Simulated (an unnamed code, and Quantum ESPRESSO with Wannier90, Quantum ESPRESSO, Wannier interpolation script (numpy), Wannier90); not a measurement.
## 2H MnI2 monolayer in the unnamed code and in Quantum ESPRESSO with Wannier90

The same cell of 2H MnI2 monolayer goes through two programs. Which numbers are robust?

Calculated with the unnamed code, and Quantum ESPRESSO with Wannier90; PBE, plane waves, spinors with spin–orbit coupling; Wannier interpolation.

## 1. The starting structure

The cell holds 3 atoms: 1 Mn and 2 I. Cell: a = 3.542 Å, b = 3.542 Å, c = 16.600 Å, α = 90.0°, β = 90.0°, γ = 120.0°. own sheet built from covalent radii, 13 A of vacuum; start for a relaxation. Vacuum lies along c.

 

## 2. Coarse relaxation

The built sheet is only a guess, so atoms and in-plane cell are relaxed first, cheaply: no spin–orbit coupling and a coarse mesh. The height of the cell is held.

File input.yaml:

```yaml
crystal:
  lattice:
    - [3.54172, 0.0, 0.0]
    - [-1.77086, 3.067219, 0.0]
    - [0.0, 0.0, 16.6]
  atoms:
    - { symbol: Mn, position: [0.0, 0.0, 0.5], spin: 4.0 }
    - { symbol: I, position: [0.33333333, 0.66666667, 0.60845206] }
    - { symbol: I, position: [0.33333333, 0.66666667, 0.39154794] }
magnetization:
  spin_polarized: true
kpoints:
  mp_grid: { grid: [6, 6, 1] }
scf:
  occupations: { method: fermi_dirac, width: 0.05 }
  max_iter: 100
  lower_state_search: "off"
hamiltonian:
  xc: pbe
  pseudopotentials: { kind: paw, paw: { folder: soft_1 } }
relax:
  adjacent_minimum: "off"
  f_tol: 0.05
  max_steps: 40
  cell: { fix: [c, alpha, beta] }
```

On the command line:

```sh
$ dft run input.yaml --threads 4 --pin off --max-ram 10240MiB --backend cpu --events-out ev --progress --plain --runs-dir out
```

Numbers of over 12 decimals in the logs are rounded to 6 here.

Output:

```text
Engine: dft, aarch64-unknown-linux-gnu
Pseudopotentials: kind: paw
Pseudopotential: Mn, paw, valence charge 15, recommended cutoff 420 eV (normal), soft_1/Mn.paw
Pseudopotential: I, paw, valence charge 17, recommended cutoff 420 eV (normal), soft_1/I.paw
Functional definition: PBE
  parameter kappa = 0.804
  parameter beta = 0.066725
[...]
cell:  # Å, volume = 233.8329 Å³
    - [4.033048, 0, 0.0]
    - [-2.016524, 3.492722, 0.0]
    - [0.0, 0.0, 16.6]
  atoms:
    - { symbol: Mn, position: [3.7007434429898756e-17, 3.289549685743081e-17, 0.5] }
    - { symbol: I, position: [0.333333, 0.666667, 0.609683] }
    - { symbol: I, position: [0.333333, 0.666667, 0.390317] }
[key lines of the parts left out:]
SCF converged after 10 iterations
Magnetization: 5.0000 μB (27.0000 up, 22.0000 down)
Free energy (F): -18925.766381 eV
Fermi energy:    0.219309 eV
P = ⅓ Tr σ = -0.0006 GPa (-0.006 kbar)
```

Elapsed: 13 s, on 4 threads of Arm Neoverse V2, shared host; peak memory 0.53 GiB.

Step by step:

```
step  energy less that of the first step (eV)  largest force component (eV/Å)  pressure (GPa)  volume (Å³)
   1                                   0.0000                          0.9929            5.39       180.33
   2                                  -0.6553                          0.1445            2.17       198.33
   3                                  -0.9264                          0.1661            1.08       216.76
   4                                  -0.9805                          0.0441            0.15       228.27
   5                                  -0.9815                          0.0035           -0.01       230.01
  6*                                  -1.0053                          0.0008            0.18       230.01
   7                                  -1.0080                          0.0011            0.04       232.91
   8                                  -1.0081                          0.0010            0.00       233.83
  9*                                  -1.0084                          0.0009            0.00       233.83
```

Relaxation steps marked * repeat the geometry before them on a plane-wave basis chosen anew for their cell, so energy and pressure can jump there.

Forces are held to the 12 operations that the run works with; a distortion that breaks them can't arise in this run.

```
cell as run  before  after   change
      a (Å)   3.542  4.033  +13.9 %
      b (Å)   3.542  4.033  +13.9 %
```

The atoms that moved most (Å, along periodic axes as changes of fractional coordinates times the final cell, across vacuum about the mean position):

```
atom     dx     dy      dz  length
  I2  0.000  0.000   0.020   0.020
  I3  0.000  0.000  -0.020   0.020
```

Final coordinates:

```
Mn I
1.0
     4.03305    0.00000    0.00000
    -2.01652    3.49272    0.00000
     0.00000    0.00000   16.60000
Mn I
1 2
Direct
  0.00000 0.00000 0.50000
  0.33333 0.66667 0.60968
  0.33333 0.66667 0.39032
```

## 3. Relaxation

A finer mesh and a tighter force limit finish the relaxation; a new start also renews the basis for the changed cell.

input.yaml, the sections that differ from step 2:

```yaml
crystal:
  lattice:
    - [4.0330482295, 0.0, 0.0]
    - [-2.0165241148, 3.4927222215, 0.0]
    - [0.0, 0.0, 16.6]
  atoms:
    - { symbol: Mn, position: [0.0, 0.0, 0.5], spin: 4.0 }
    - { symbol: I, position: [0.3333333333, 0.6666666667, 0.609682608] }
    - { symbol: I, position: [0.3333333333, 0.6666666667, 0.390317392] }
kpoints:
  mp_grid: { grid: [7, 7, 1] }
relax:
  adjacent_minimum: "off"
  f_tol: 0.01
  max_steps: 60
  cell: { fix: [c, alpha, beta] }
# magnetization, scf, hamiltonian: as in step 2
```

Output:

```text
[...]
Crystal: 3 atoms, lattice volume = 233.833 Å³
Basis set: ecut = 420 eV, 4591 PW (Γ), exchange–correlation on 54×54×240 points (8 copies of the dense FFT grid, shifted against one another)
Bands: 32, of which v1, the nominal top of the filled ones, is band 25 counted from 1 (24 counted from 0)
Symmetry: 12 space group operations
[...]
--- Relaxed structure (1 steps of the walk, 1 accepted, 1 SCFs on fresh bases) ---
[...]
cell:  # Å, volume = 233.8329 Å³
    - [4.033048, 2.8867458621698714e-11, 0.0]
    - [-2.016524, 3.492722, 0.0]
    - [0.0, 0.0, 16.6]
  atoms:
    - { symbol: Mn, position: [0.0, -2.878355989888597e-17, 0.5] }
    - { symbol: I, position: [0.333333, 0.666667, 0.609682608] }
    - { symbol: I, position: [0.333333, 0.666667, 0.390317392] }
[key lines of the parts left out:]
SCF converged after 6 iterations
Magnetization: 5.0000 μB (27.0000 up, 22.0000 down)
Free energy (F): -18925.767527 eV
Fermi energy:    0.217236 eV
P = ⅓ Tr σ = -0.0038 GPa (-0.038 kbar)
```

The job ended after 4.2 s (4 threads; peak memory 0.54 GiB; 15 s of CPU time).

Little changed from the start: no atom moved by 0.005 Å and no cell edge by 0.1 %.

The relaxations use PAW potentials, the runs below norm-conserving ones.

## 4. The state with spin–orbit coupling, the unnamed code

Anomalous and spin Hall currents need spin–orbit coupling here, so the states are spinors from the start. The run fixes the density and the energy scale for the windows of the Wannier step. With the coupling on, the direction of the moments lowers the symmetry and decides which components may be finite. A path through the zone is solved too, as a test for the model.

Starting order: parallel moments, majority spin along (0.00, 0.00, 1.00).

File input.yaml:

```yaml
crystal:
  lattice:
    - [4.0330482295, 0.0, 0.0]
    - [-2.0165241148, 3.4927222215, 0.0]
    - [0.0, 0.0, 16.6]
  atoms:
    - { symbol: Mn, position: [0.0, 0.0, 0.5], spin: 4.0, spin_axis: [0.0, 0.0, 1.0] }
    - { symbol: I, position: [0.3333333333, 0.6666666667, 0.609682608] }
    - { symbol: I, position: [0.3333333333, 0.6666666667, 0.390317392] }
kpoints:
  mp_grid: { grid: [6, 6, 1] }
  band_path:
    path:
      - [0.0, 0.0, 0.0]
      - [0.5, 0.0, 0.0]
      - [0.3333333333, 0.3333333333, 0.0]
      - [0.0, 0.0, 0.0]
    npoints: 15
scf:
  occupations: { method: fermi_dirac, width: 0.05 }
  n_extra_bands: 9
  max_iter: 120
  lower_state_search: "off"
hamiltonian:
  xc: pbe
  pseudopotentials: { kind: nc_fr }
magnetization:
  noncollinear: true
  spin_orbit: true
basis:
  ecutwfc: 1040.0
output:
  write_bands: true
  eigenvalues: true
checkpoint:
  write: ck
```

Output:

```text
Warning: basis.ecutwfc = 1040 eV is below the records' recommended 1306.14654 eV, and the density's cutoff is lower with it unless basis.ecutrho_ratio is high enough to keep the records' density cutoff: compare with a run at a higher cutoff
[...]
Crystal: 3 atoms, lattice volume = 233.833 Å³
Basis set: ecut = 1040 eV, 17823 PW (Γ)
[...]
k-point 0: bands = [... 25 lower, -1.4732, -1.3628, -1.0166, -0.7355, 0.6144, 0.8754, 1.0546, 1.0642, ... 5 higher]
  k-point 1: bands = [... 25 lower, -1.8252, -1.8023, -1.5270, -1.0505, 0.4893, 0.9282, 1.0163, 1.0805, ... 5 higher]
  k-point 2: bands = [... 25 lower, -2.2860, -1.9661, -1.5274, -1.1995, 0.2378, 0.9699, 1.1199, 1.1708, ... 5 higher]
  k-point 9: bands = [... 25 lower, -2.6745, -2.1501, -2.0716, -1.2200, 0.5604, 0.9166, 1.2082, 1.2794, ... 5 higher]
[key lines of the parts left out:]
SCF converged after 12 iterations
Magnetization: |M| = 4.9930 μB,  M = (-0.0000, +0.0000, +4.9930) μB
Free energy (F): -3669.033820 eV
Fermi energy:    -0.324606 eV
```

Elapsed: 72 s, on 4 threads; peak memory 2.8 GiB; 4.8 min of CPU time.

Numbers from this step:

```
Fermi energy                      : -0.3246 eV
gap, the smaller of mesh and path : 0.902 eV
magnetization                     : 4.993 μB
```

The run ends ferromagnetic, in the typed pattern.

The cutoff lies under the one recommended for these potentials, to save time; total energies need not be converged at it.

## 5. Topological invariants

The run restarts from the converged density, follows the filled states over planes of the zone, and reads parities where the symmetry of the state allows it.

input.yaml, the sections that differ from step 4:

```yaml
kpoints:
  mp_grid: { grid: [6, 6, 1] }
checkpoint:
  read: ck
output:
  topological_invariants: true
# crystal, scf, hamiltonian, magnetization, basis: as in step 4
```

Output:

```text
[...]
Crystal: 3 atoms, lattice volume = 233.833 Å³
Basis set: ecut = 1040 eV, 17823 PW (Γ)
Bands: 38, of which v1, the nominal top of the filled ones, is band 29 counted from 1 (28 counted from 0)
Symmetry: 6 space group operations + 6 with time reversal
[...]
k-points: 10 of 36 (time reversal used)
[...]
the run has no time-reversal symmetry; each plane has a Chern number C
  bands 29 and 30 are separated throughout the plane, as estimated from the states at the SCF's k-points
  smallest direct gap kept (no minimum is searched for): 1.3498 eV, known to 5.6e-4 eV, at k = (0.0000, 0.0000, 0.0000) in reciprocal vectors
  plane       C
  k3 = 0      0
[key lines of the parts left out:]
Converged-ψ floor refinement (derivative, response, wavefunction or occupation consumer): ⟨swp⟩=10.3  Hψ=1826  notcnv=0
SCF converged after 3 iterations
Magnetization: |M| = 4.9930 μB,  M = (-0.0000, -0.0000, +4.9930) μB
Free energy (F): -3669.033820 eV
Fermi energy:    -0.324587 eV
```

The job ended after 67 s (4 threads; peak memory 2.7 GiB; 4.1 min of CPU time).

Planes of the zone:

```
normal   place          result
    b3  centre  Chern number 0
```

All planes carry Chern number 0, so the filled bands give no quantised Hall current.

## 6. Wannier functions

Hall sums need up to millions of k-points, far too many to solve directly. Wannier functions carry the Hamiltonian from a coarse mesh to any point. States in the frozen window are kept exactly on the mesh, and the wide outer window gives the s and p orbitals states to project on.

Trial orbitals: Mn 4s, Mn 3d, I 5s and I 5p (28 spinor functions). The windows are counted from -0.28 eV, midway between the highest filled and the lowest empty state of the run before: outer to 10.0 eV above it, frozen to 2.3 eV.

input.yaml, as its differences from that of step 5:

```diff
@@ -26,3 +26,12 @@
   read: ck
+  post_process_only: true
 output:
-  topological_invariants: true
+  wannier:
+    kmesh: [4, 4, 1]
+    projections:
+      - { species: Mn, l: s, shell: 4 }
+      - { species: Mn, l: d, shell: 3 }
+      - { species: I, l: s, shell: 5 }
+      - { species: I, l: p, shell: 5 }
+    seedname: w
+    disentanglement: { window: [-13.96, 9.72], frozen_window: [-13.96, 2.01] }
```

Output:

```text
[...]
Crystal: 3 atoms, lattice volume = 233.833 Å³
Basis set: ecut = 1040 eV, 17823 PW (Γ)
Bands: 38, of which v1, the nominal top of the filled ones, is band 29 counted from 1 (28 counted from 0)
Symmetry: 6 space group operations + 6 with time reversal
[...]
k-points: 10 of 36 (time reversal used)
Projection manifold: j_resolved (fully-relativistic pseudo-atomic orbitals)
[...]
--- Band table (eV; the first three rows and the last of 10) ---
  k-point 0: bands = [... 25 lower, -1.4732, -1.3628, -1.0166, -0.7355, 0.6144, 0.8754, 1.0546, 1.0642, ... 5 higher]
  k-point 1: bands = [... 25 lower, -1.8252, -1.8023, -1.5270, -1.0505, 0.4893, 0.9282, 1.0163, 1.0805, ... 5 higher]
  k-point 2: bands = [... 25 lower, -2.2860, -1.9661, -1.5274, -1.1995, 0.2378, 0.9699, 1.1199, 1.1708, ... 5 higher]
  k-point 9: bands = [... 25 lower, -2.6745, -2.1501, -2.0716, -1.2200, 0.5604, 0.9166, 1.2082, 1.2794, ... 5 higher]
[key lines of the parts left out:]
Magnetization: |M| = 4.9930 μB,  M = (-0.0000, -0.0000, +4.9930) μB
Free energy (F): -3669.033820 eV
Fermi energy:    -0.324606 eV
```

The job ended after 1.9 min (4 threads; peak memory 3.2 GiB).

The run warns that some states missed the solver's threshold; the test on the path below shows whether that reached the model.

The run wrote the overlaps, projections and energies for the next step.

(Continued in part 2 of 3.)

[Logs and program files are shortened in this print: banners, set-up blocks, solver, clock and traceback lines can be left out without a mark of their own.]

[Logs are printed without paths, hosts, clocks, repeated set-up lines and the standing remarks that a program may print on its own settings, such as how far it seeks lower states.]

[Hosts, paths, dates, database ids (printed as entryN), source tags and the programs' standing remarks are cut or masked in the printed files.]

[Where a cell is said to come from a database of computed structures, the database is the Materials Project.]

[Lattice constants of own cells that a recipe calls measured were typed without a cited source.]

[This study's Quantum ESPRESSO runs used version 7.5.]
